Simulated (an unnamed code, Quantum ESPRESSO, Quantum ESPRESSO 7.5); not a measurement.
**Band edges of 1T-ZnF2, 1 layer under strain**

How do the band edges of 1T-ZnF2, 1 layer move against the vacuum when the sheet is stretched?

Main program and level: Quantum ESPRESSO 7.5; plane-wave DFT, PBE, GBRV ultrasoft pseudopotentials (geometry by the unnamed code with PAW datasets; geometry under PBE).

### Step 1. The starting structure

The cell holds 3 atoms: 2 F and 1 Zn. Its edges and angles: a = 2.439 Å, b = 2.439 Å, c = 17.075 Å, α = 90.0°, β = 90.0°, γ = 120.0°. It derives from ZnF2. Vacuum lies along c.

This sheet is a model structure: its symmetry is held, and its stability is not tested here.

### Step 2. Geometry from the unnamed code

A relaxation in the unnamed code fixes the structure of this slab for the runs on it.

input.yaml reads:

```yaml
crystal:
  lattice:
    - [2.438894, 0.0, 0.0]
    - [-1.219447, 2.1121441611, 0.0]
    - [0.0, 0.0, 17.0748651544]
  atoms:
    - { symbol: F, position: [0.6666666667, 0.3333333333, 0.4392421218] }
    - { symbol: Zn, position: [0.0, 0.0, 0.5] }
    - { symbol: F, position: [0.3333333333, 0.6666666667, 0.5607578782] }
kpoints:
  mp_grid: { grid: [12, 12, 1] }
hamiltonian:
  xc: pbe
scf:
  occupations: { method: fermi_dirac, width: 0.05 }
  convergence: { dr2_threshold: 1.0e-08 }
efield:
  axis: 3
  dipole_correction: true
  ramp_position: 0.97
  ramp_width: 0.04
relax:
  f_tol: 0.01
  cell: { fix: [c, alpha, beta] }
output:
  write_potential: true
  write_density: true
  volumetric_format: npy
```

Run with:

```bash
$ dft run input.yaml --threads 2 --pin off --max-ram 4096MiB --backend cpu --events-out ev --progress --plain --runs-dir out
```

Numbers of over 12 decimals in the logs are rounded to 6 here.

What it wrote:

```text
Warning: relax.cell: scf.convergence.dr2_threshold = 1e-8 eV is looser than the 3e-10 eV advised for a relaxation that steers and ends on the stress (1e-10 eV for each atom of the cell: 3). What an SCF threshold leaves in a stress goes as its square root, and in the free energy as the threshold itself, and one threshold admits the most on a small cell: [figures from the program's tests cut] Set scf.convergence.dr2_threshold to 3e-10 eV or tighter. The threshold is an SCF's pass mark: one that does not reach it within its budget of iterations ends unconverged, or closes short of it on a stop that the run arms, and scf.convergence.dr2_threshold's page says what that costs each kind of run
Engine: dft, aarch64-unknown-linux-gnu
Pseudopotentials: kind: paw
Pseudopotential: F, paw, valence charge 7, recommended cutoff 420 eV (normal), F.paw
Pseudopotential: Zn, paw, valence charge 12, recommended cutoff 420 eV (normal), Zn.paw
Functional definition: PBE
  parameter kappa = 0.804
  parameter beta = 0.066725
  exchange = pbe_x(kappa = kappa, mu = beta*pi^2/3)
  correlation = pbe_c(beta = beta)
Crystal: 3 atoms, lattice volume = 87.958 Å³
Basis set: ecut = 420 eV, 1659 PW (Γ), exchange–correlation on 36×36×240 points (8 copies of the dense FFT grid, shifted against one another)
Bands: 17, of which v1, the nominal top of the filled ones, is band 13 counted from 1 (12 counted from 0)
Symmetry: 6 space group operations
k-points: 19 of 144 (time reversal used)
Non-local potential: F, projectors of the file, l = 0: 2, l = 1: 2, l = 2: 1
Non-local potential: Zn, projectors of the file, l = 0: 2, l = 1: 2, l = 2: 3, l = 3: 1
PAW form: soft (Blöchl's): semilocal exchange-correlation on the pseudo side does not see the compensation charge
PAW one-centre angular grid: F, 110 points (default); XC on 64 Gauss nodes
PAW one-centre angular grid: Zn, 590 points (default); XC on 64 Gauss nodes
Initial density: superposition of atomic densities (neutral atoms: chi_scale 0, normalization atom), corrected by the library's trained network
Initial wavefunctions: pseudopotential atomic-orbital guess
Functional: x = pbe(κ = 0.804, μ = 0.219515), c = pbe(β = 0.066725)
SCF iter   1: F=—  HF=-4931.090944 eV  |F-HF|=—  |Δ(HF+E_count)|=         —  Δρ=3.04e-3  dr2=2.30e-2  ethr=1.77e-3  p=0.000 e·Å  D=2.87e-4 V/Å  ΔV_dip=-0.00 eV  dr2_dipole=1.09e-7  V_vac-E_F(+/−)=3.60/3.61 eV  ⟨swp⟩=8.7  Hψ=2292  notcnv=0
efield: sawtooth ramp at fractional position 0.9700 (set: `efield.ramp_position`, or a place that a band, a saddle search or an elastic batch's reference lends), width 0.0400; the density the first Hamiltonian is built on has a dipole p = 0.000 e·Å; the dipole correction subtracts the counter field D = 2.87e-4 V/Å, which shifts the + side's vacuum level by -0.00 eV against the − side's; the planar-averaged density in the ramp window peaks in size at 2.0e-5 e/Å³
preconditioner: auto → none  [insulator: Δε(μ)=5.880 eV  Ē_g=18.731 eV  σ=0.050 eV  W_gap=1.00  n_scr=12 (ndim 8)  ℏωp=20.2 eV  f_vac=0.730  D(μ)=0.00/eV (n_scr^D=0)  ε∞_Penn≈2.2]
SCF iter   2: F=—  HF=-4931.082236 eV  |F-HF|=—  |Δ(HF+E_count)|=   8.71e-3  Δρ=1.69e-3  dr2=2.11e-3  ethr=8.84e-5  p=-0.000 e·Å  D=-4.73e-5 V/Å  ΔV_dip=0.00 eV  dr2_dipole=4.25e-8  V_vac-E_F(+/−)=4.12/4.12 eV  ⟨swp⟩=3.2  Hψ=835  notcnv=0
SCF iter   3: F=—  HF=-4931.082256 eV  |F-HF|=—  |Δ(HF+E_count)|=   1.99e-5  Δρ=5.10e-4  dr2=3.55e-4  ethr=8.13e-6  p=0.000 e·Å  D=1.60e-4 V/Å  ΔV_dip=-0.00 eV  dr2_dipole=3.93e-8  V_vac-E_F(+/−)=4.23/4.24 eV  ⟨swp⟩=3.5  Hψ=784  notcnv=0
SCF iter   4: F=—  HF=-4931.082603 eV  |F-HF|=—  |Δ(HF+E_count)|=   3.47e-4  Δρ=4.22e-4  dr2=9.41e-5  ethr=1.37e-6  p=-0.000 e·Å  D=-6.31e-5 V/Å  ΔV_dip=0.00 eV  dr2_dipole=2.03e-8  V_vac-E_F(+/−)=4.35/4.35 eV  ⟨swp⟩=3.4  Hψ=799  notcnv=0
SCF iter   5: F=—  HF=-4931.082871 eV  |F-HF|=—  |Δ(HF+E_count)|=   2.68e-4  Δρ=2.59e-5  dr2=2.63e-7  ethr=3.62e-7  p=0.000 e·Å  D=4.70e-5 V/Å  ΔV_dip=-0.00 eV  dr2_dipole=4.05e-9  V_vac-E_F(+/−)=4.42/4.42 eV  ⟨swp⟩=3.8  Hψ=822  notcnv=0
SCF iter   6: F=—  HF=-4931.082870 eV  |F-HF|=—  |Δ(HF+E_count)|=   7.90e-7  Δρ=9.93e-6  dr2=7.64e-8  ethr=1.01e-9  p=-0.000 e·Å  D=-2.61e-5 V/Å  ΔV_dip=0.00 eV  dr2_dipole=3.47e-9  V_vac-E_F(+/−)=4.42/4.42 eV  ⟨swp⟩=3.3  Hψ=786  notcnv=0
SCF iter   7: F=—  HF=-4931.082870 eV  |F-HF|=—  |Δ(HF+E_count)|=   4.44e-7  Δρ=5.81e-6  dr2=3.14e-8  ethr=2.94e-10  p=0.000 e·Å  D=4.16e-5 V/Å  ΔV_dip=-0.00 eV  dr2_dipole=3.29e-9  V_vac-E_F(+/−)=4.42/4.42 eV  ⟨swp⟩=3.5  Hψ=755  notcnv=0
SCF iter   8: F=-4931.082871 eV  HF=-4931.082871 eV  |F-HF|=1.09e-8  |Δ(HF+E_count)|=   4.06e-8  Δρ=1.63e-6  dr2=1.12e-9  ethr=3.85e-11  p=0.000 e·Å  D=5.18e-6 V/Å  ΔV_dip=-0.00 eV  dr2_dipole=3.70e-11  V_vac-E_F(+/−)=4.42/4.42 eV  ⟨swp⟩=8.8  Hψ=2743  notcnv=0
SCF 1 converged in 8 iterations: F = -4931.082871 eV  dr2 = 1.12e-9
  greatest PAW one-centre occupation: 1.000 electrons in one spin orbital (limit 2), on the Zn atom at site 1 (counted from 0), in its partial waves of l = 2
relax step   1: F+E_penalty+E_count = -4931.08287052 eV  Δ(F+E_penalty+E_count) = +0.000e0 eV  max|allowed force component| = 8.919e0 eV/Å  Δτ_max = 0.0000 Å  P = +44.575 GPa  Ω = 87.958 Å³  fix = [c, alpha, beta]  reactions: c +33.724 GPa  (8 SCF iters, accepted)
Crystal: 3 atoms, lattice volume = 96.772 Å³
Basis set: ecut = 420 eV, 1935 PW (Γ), exchange–correlation on 36×36×240 points (8 copies of the dense FFT grid, shifted against one another)
Initial density: handed on by an earlier stage of this run
Initial wavefunctions: those handed on with the density
iter 1 solved again at ethr=6.12e-4 eV; its pass at ethr=3.10e-3 eV (dr2=1.59e-1 eV) is discarded
SCF iter   1: F=—  HF=-4933.947845 eV  |F-HF|=—  |Δ(HF+E_count)|=         —  Δρ=1.69e-2  dr2=1.58e-1  ethr=6.12e-4  p=0.000 e·Å  D=5.39e-6 V/Å  ΔV_dip=-0.00 eV  dr2_dipole=6.39e-11  V_vac-E_F(+/−)=4.79/4.79 eV  ⟨swp⟩=1.0  Hψ=2528  notcnv=0
efield: sawtooth ramp at fractional position 0.9700 (set: `efield.ramp_position`, or a place that a band, a saddle search or an elastic batch's reference lends), width 0.0400; the density the first Hamiltonian is built on has a dipole p = 0.000 e·Å; the dipole correction subtracts the counter field D = 5.39e-6 V/Å, which shifts the + side's vacuum level by -0.00 eV against the − side's; the planar-averaged density in the ramp window peaks in size at 8.5e-6 e/Å³
[...]
relax step  16: F+E_penalty+E_count = -4936.89279544 eV  Δ(F+E_penalty+E_count) = -1.101e-2 eV  max|allowed force component| = 7.367e-4 eV/Å  Δτ_max = 0.0000 Å  P = +0.038 GPa  Ω = 148.802 Å³  fix = [c, alpha, beta]  reactions: c -0.002 GPa  stress off target by 5.79e-2 GPa on what of the cell is left free  SCF on the basis re-selected at this cell (its energy is not comparable with the rows above)  (7 SCF iters)
relax step  17: F+E_penalty+E_count = -4936.89239663 eV  Δ(F+E_penalty+E_count) = +3.988e-4 eV  max|allowed force component| = 1.236e-4 eV/Å  Δτ_max = 0.0021 Å  P = +0.001 GPa  Ω = 149.167 Å³  energy of the carried Pulay correction = -4.688e-4 eV  fix = [c, alpha, beta]  reactions: c -0.000 GPa  (5 SCF iters, accepted)
iter 1 solved again at ethr=9.69e-7 eV; its pass at ethr=3.10e-3 eV (dr2=2.52e-4 eV) is discarded
SCF iter   1: F=—  HF=-4936.892107 eV  |F-HF|=—  |Δ(HF+E_count)|=         —  Δρ=6.83e-5  dr2=1.92e-7  ethr=9.69e-7  p=0.000 e·Å  D=5.34e-6 V/Å  ΔV_dip=-0.00 eV  dr2_dipole=6.57e-12  V_vac-E_F(+/−)=6.71/6.71 eV  ⟨swp⟩=3.1  Hψ=2893  notcnv=0
efield: sawtooth ramp at fractional position 0.9700 (set: `efield.ramp_position`, or a place that a band, a saddle search or an elastic batch's reference lends), width 0.0400; the density the first Hamiltonian is built on has a dipole p = 0.000 e·Å; the dipole correction subtracts the counter field D = 5.34e-6 V/Å, which shifts the + side's vacuum level by -0.00 eV against the − side's; the planar-averaged density in the ramp window peaks in size at 6.0e-6 e/Å³
eigensolver tolerance schedule: the retry pair's looser diagonalisation over-reported the residual by 1307.81 of it (diagonalisation noise at 0.69 of the residual, at the tolerance the schedule requests for it); recorded, not acted on — ethr = c·dr2/N_el stays at c = 1.0e-1
preconditioner: auto → none  [insulator: Δε(μ)=4.542 eV  Ē_g=15.171 eV  σ=0.050 eV  W_gap=1.00  n_scr=10 (ndim 8)  ℏωp=15.5 eV  f_vac=0.742  D(μ)=0.00/eV (n_scr^D=0)  ε∞_Penn≈2.0]
SCF iter   2: F=—  HF=-4936.892578 eV  |F-HF|=—  |Δ(HF+E_count)|=   4.70e-4  Δρ=3.43e-5  dr2=7.34e-8  ethr=7.40e-10  p=0.000 e·Å  D=7.33e-6 V/Å  ΔV_dip=-0.00 eV  dr2_dipole=6.08e-12  V_vac-E_F(+/−)=6.71/6.71 eV  ⟨swp⟩=3.0  Hψ=813  notcnv=0
SCF iter   3: F=—  HF=-4936.892799 eV  |F-HF|=—  |Δ(HF+E_count)|=   2.21e-4  Δρ=1.38e-5  dr2=1.45e-8  ethr=2.82e-10  p=0.000 e·Å  D=5.02e-6 V/Å  ΔV_dip=-0.00 eV  dr2_dipole=9.40e-12  V_vac-E_F(+/−)=6.71/6.71 eV  ⟨swp⟩=2.7  Hψ=599  notcnv=0
iter 4 met the thresholds in force, and the SCF goes on: an eigenvalue changes by 4.39 meV, over its tolerance of 3.16 meV (output.eigenvalues, Limitations)
SCF iter   4: F=-4936.892882 eV  HF=-4936.892881 eV  |F-HF|=9.99e-7  |Δ(HF+E_count)|=   8.26e-5  Δρ=8.08e-7  dr2=3.48e-10  ethr=3.85e-11  p=0.000 e·Å  D=7.03e-6 V/Å  ΔV_dip=-0.00 eV  dr2_dipole=4.03e-12  V_vac-E_F(+/−)=6.71/6.71 eV  ⟨swp⟩=14.9  Hψ=2978  notcnv=0
iter 5 met the thresholds in force, and the SCF goes on: an eigenvalue changes by 6.20 meV, over its tolerance of 3.16 meV (output.eigenvalues, Limitations)
SCF iter   5: F=-4936.892882 eV  HF=-4936.892882 eV  |F-HF|=3.40e-7  |Δ(HF+E_count)|=   6.59e-7  Δρ=4.21e-7  dr2=1.45e-10  ethr=1.34e-12  p=0.000 e·Å  D=5.33e-6 V/Å  ΔV_dip=-0.00 eV  dr2_dipole=5.26e-12  V_vac-E_F(+/−)=6.71/6.71 eV  ⟨swp⟩=7.4  Hψ=2340  notcnv=0
Mixer restart at iter 5: flushing history
SCF iter   6: F=-4936.892882 eV  HF=-4936.892882 eV  |F-HF|=9.46e-10  |Δ(HF+E_count)|=   3.41e-7  Δρ=8.71e-7  dr2=9.41e-10  ethr=1.00e-12  p=0.000 e·Å  D=8.90e-6 V/Å  ΔV_dip=-0.00 eV  dr2_dipole=4.40e-11  V_vac-E_F(+/−)=6.71/6.71 eV  ⟨swp⟩=7.4  Hψ=2307  notcnv=0
SCF 18 converged in 6 iterations: F = -4936.892882 eV  dr2 = 9.41e-10
relax step  18: F+E_penalty+E_count = -4936.89288208 eV  Δ(F+E_penalty+E_count) = -4.855e-4 eV  max|allowed force component| = 2.180e-4 eV/Å  Δτ_max = 0.0000 Å  P = +0.002 GPa  Ω = 149.167 Å³  fix = [c, alpha, beta]  reactions: c -0.001 GPa  stress off target by 4.26e-3 GPa on what of the cell is left free  SCF on the basis re-selected at this cell (its energy is not comparable with the rows above)  (6 SCF iters)
basis re-selected at this cell: Δ(F+E_penalty+E_count) = -4.855e-4 eV, ΔP = +0.001 GPa vs the last step (what re-selecting the basis moved, of the pressure what is left beyond the Pulay correction that the steps carried, after the strain that the cell walked since its last selection, with what the two solves' SCF thresholds leave and, on support functions, any second-order correction that the steps lacked; it is no m [...]
WARN: The output density's exchange-correlation potential varies sharply where the density is thin. Do not read a vacuum level from v_tot or v_xc, or from such a field of the output density. On a cell that repeats whose density bears no net charge and no dipole along the vacuum's axis use v_es (v_loc + v_h of the components); under efield.dipole_correction with no amplitude use v_es + v_field, which holds any externa [...]
SCF converged after 6 iterations
an eigenvalue changed by more than its tolerance at an iteration that met the thresholds in force, so the SCF went on 2 times, its first undamped step at iteration 5: the last check found none over its tolerance
Free energy (F): -4936.892882 eV
Harris-Foulkes:  -4936.892882 eV  (|F-HF|=9.46e-10)
Internal energy: -4936.892882 eV  (E = F + TS)
E sigma→0 (E₀):  -4936.892882 eV
Fermi energy:    -3.843086 eV
Dipole field:    D = -0.000001 V/Å  (p = -0.000001 e·Å, saw-weighted, corrected)
Work function:   Φ+ = 6.7061 eV   Φ− = 6.7060 eV
Levels:          The Fermi level and band energies are counted from a zero that moves with the ramp; work functions are not
--- Per-component energies (eV) ---
  E_band       = -295.859962
  E_kinetic    = 542.284947
  E_local      = -16531.761014  (includes V_loc(G=0)·N_el)
  E_nonlocal   = 771.074062
  E_hartree    = 7860.124298
  E_xc         = -293.967309
  E_vxc        = -252.975768  (∫ρ·V_xc dr)
  E_paw        = -2238.090044  (= ΣΔE_a)
  E_vpaw       = -544.734786  (= ΣTr[D̂ρ^β])
  E_aug_tail   = 0.003720  (compensation charges beyond the density's cutoff)
  E_efield     = 0.000000  (sawtooth field / dipole correction)
  E_vefield    = 0.000006  (∫n·V_field dr)
  E_ewald      = 4953.438458
  E_smearing   = -0.000000  (= −TS)
  E_closure    = 0.000000  (closes the sum)
  Σ components = -4936.892882   (vs F -4936.892882, Δ=0.00e0)
--- Forces (eV/Å), atoms counted from 1 ---
  atom   1  F      0.00000000     0.00000000     0.00021429
  atom   2  Zn     0.00000000     0.00000000    -0.00004133
  atom   3  F      0.00000000     0.00000000    -0.00018416
  max |Σ_I F_I| component: 1.12e-5 eV/Å
--- Stress (GPa, compression-positive) ---
        0.004255       0.000000       0.000000
        0.000000       0.004255      -0.000000
        0.000000      -0.000000      -0.001167
  P = ⅓ Tr σ = 0.0024 GPa (0.024 kbar)
--- Band table (eV; the first three rows and the last of 19) ---
  k-point 0: bands = [... 9 lower, -7.6463, -7.3485, -6.1914, -6.1914, -1.6494, 1.6266, 2.6905, 3.4566]
  k-point 1: bands = [... 9 lower, -7.5823, -7.3003, -6.3058, -6.2098, -1.4068, 1.7960, 2.8206, 3.6148]
  k-point 2: bands = [... 9 lower, -7.6097, -7.1975, -6.5814, -6.2461, -0.7617, 2.2644, 3.2073, 4.0747]
  k-point 18: bands = [... 9 lower, -8.0827, -8.0827, -6.5080, -6.5080, 2.7084, 6.2369, 6.2370, 6.2397]
--- Relaxed structure (14 steps of the walk, 14 accepted, 4 SCFs on fresh bases) ---
  F+E_penalty+E_count = -4936.89288208 eV   max|allowed force component| = 2.180e-4 eV/Å   (the final SCF, on the basis selected at the relaxed cell)
  cell:  # Å, volume = 149.1666 Å³
    - [3.176083, 2.7281473948117442e-17, 0]
    - [-1.588042, 2.750569, 0]
    - [0, 0, 17.0748651544]
  atoms:
    - { symbol: F, position: [0.666667, 0.333333, 0.442689] }
    - { symbol: Zn, position: [0, 0, 0.500000] }
    - { symbol: F, position: [0.333333, 0.666667, 0.557311] }
```

Elapsed: 36 s, on 2 threads of Arm Neoverse V2, shared host; peak memory 0.38 GiB; 71 s of CPU time.

Step by step:

| step | energy less that of the first step (eV) | largest force component (eV/Å) | pressure (GPa) | volume (Å³) |
| --- | --- | --- | --- | --- |
| 1 | 0.0000 | 8.9191 | 44.57 | 87.96 |
| 2 | -2.8021 | 4.5846 | 24.08 | 96.77 |
| 3 | -4.2714 | 1.7199 | 10.56 | 105.97 |
| 4 | -4.7766 | 0.3503 | 2.33 | 115.61 |
| 5 | -4.8176 | 0.0126 | -0.62 | 120.13 |
| 6 | -4.8177 | 0.0081 | -0.59 | 120.04 |
| 7* | -5.3180 | 0.1113 | 4.28 | 120.04 |
| 8 | -5.5951 | 0.0231 | 2.21 | 130.54 |
| 9 | -5.6804 | 0.0029 | 0.20 | 141.02 |
| 10 | -5.6770 | 0.0009 | -0.11 | 142.64 |
| 11* | -5.7889 | 0.0090 | 0.72 | 142.64 |
| 12 | -5.8002 | 0.0011 | 0.27 | 146.36 |
| 13 | -5.7979 | 0.0554 | 0.08 | 149.11 |
| 14 | -5.7988 | 0.0113 | -0.02 | 148.86 |
| 15 | -5.7989 | 0.0009 | 0.01 | 148.80 |
| 16* | -5.8099 | 0.0007 | 0.04 | 148.80 |
| 17 | -5.8095 | 0.0001 | 0.00 | 149.17 |
| 18* | -5.8100 | 0.0002 | 0.00 | 149.17 |

Relaxation steps marked * repeat the geometry before them on a plane-wave basis chosen anew for their cell, so energy and pressure can jump there.

| cell as run | before | after | change |
| --- | --- | --- | --- |
| a (Å) | 2.439 | 3.176 | +30.2 % |
| b (Å) | 2.439 | 3.176 | +30.2 % |

The atoms that moved most (Å, along periodic axes as changes of fractional coordinates times the final cell, across vacuum about the mean position):

| atom | dx | dy | dz | length |
| --- | --- | --- | --- | --- |
| F1 | 0.000 | 0.000 | 0.059 | 0.059 |
| F3 | 0.000 | 0.000 | -0.059 | 0.059 |

The relaxed structure:

```xyz
3
Lattice="3.1761 0.0000 0.0000 -1.5880 2.7506 0.0000 0.0000 0.0000 17.0749" Properties=species:S:1:pos:R:3
F     1.5880    0.9169    7.5588
Zn    0.0000    0.0000    8.5374
F     0.0000    1.8337    9.5160
```

Numbers from this step:

| Quantity | Value |
| --- | --- |
| free energy | -4936.8929 eV |
| Fermi energy | -3.843 eV |
| gap by band count | 4.542 eV |
| symmetry operations | 6 |
| dipole along the normal | -1.18e-6 e·Å |
| vacuum level at the upper face over a Fermi level inside the gap | 6.706 eV |
| vacuum level at the lower face over a Fermi level inside the gap | 6.706 eV |

(Continued in part 2 of 2.)

[Logs are printed without paths, hosts, clocks, repeated set-up lines and the standing remarks that a program may print on its own settings, such as how far it seeks lower states.]

[Hosts, paths, dates, database ids (printed as entryN), source tags and the programs' standing remarks are cut or masked in the printed files.]

[Maps of the electrostatic potential energy from the unnamed code leave out the sawtooth potential of an applied field or a dipole correction, so their vacuum need not be flat; planar profiles and work functions include it.]
